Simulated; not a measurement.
# Calculated records

### How settings change the result for twisted 2H-WS2 double bilayer, 38.21° (84 atoms)

The cell holds 84 atoms: 28 W and 56 S. Its edges and angles: a = 8.347 Å, b = 8.347 Å, c = 38.210 Å, α = 90.0°, β = 90.0°, γ = 120.0°. It derives from WS2 (2H-WS2). 2H-WS2 (a = 3.155 A) under 2H-WS2 (a = 3.155 A), double bilayer, commensurate cell of 7 unit cells a layer, twist 38.21 deg; facing atoms 3.15, 3.36, 3.14 A apart; 16 A of vacuum; flat layers, displaced by a Gaussian of 0.01 A. Regions: layer 1, 21 atoms (7 W and 14 S); layer 2, 21 atoms (7 W and 14 S); layer 3, 21 atoms (7 W and 14 S); layer 4, 21 atoms (7 W and 14 S). Vacuum lies along c.

| Property | Result |
| --- | --- |
| method | Kohn-Sham DFT, PBE+D3(BJ), PAW (set soft_2), plane waves (and 2 further levels or steps) |
| program | unnamed code |
| settings of one run | cutoff 420 eV, 3×3×1 k-mesh, Gaussian occupations, smearing width 0.05 eV, threads 4, repeats 1×1×1, PAW set soft 2 |
| cost | 4 runs, 22 min in all on 4 threads of Arm Neoverse V2, shared host (the runs of this entry) |
| notes | The program’s warnings: slots ram shed. The highest filled and lowest empty levels differ by 1.41 eV (on the run’s k-points); a semilocal functional tends to put such gaps too low. The potential stands 5.22 eV above the highest filled level over the upper face and 5.25 eV under the lower one, a reading of the ionisation potential at this level, but a rough one: there is no dipole correction, and the values are taken inside the vacuum, not at the faces. The geometry was built by rule, was displaced at random and isn’t relaxed at this level: its force components are 0.22 eV/Å r.m.s. Beside vacuum, support functions can miss their usual error bounds without a warning. Spin–orbit coupling is left out, which matters for the levels of the heavy elements. |
| free energy per atom | -4064.1839 eV/atom |
| r.m.s. force component | 0.2214 eV/Å |
| spacing of highest filled and lowest empty level | 1.409 eV |
| potential in mid-vacuum, over the Fermi level | 4.53 eV |
| wall time of the 4 DFT runs | 22 min |

No finished run tests a higher cutoff or a denser k-mesh on its own, so convergence there is open. Of the numerical variants, support functions low (0.48 %) stays within 1 % of the reference; Γ point alone (8.5 %) lies over 1 %. The change to functional RPBE+D3(BJ) moves the forces by 245 meV/Å r.m.s. (111 %).

[Hosts, paths, dates, database ids (printed as entryN), source tags and the programs' standing remarks are cut or masked in the printed files.]
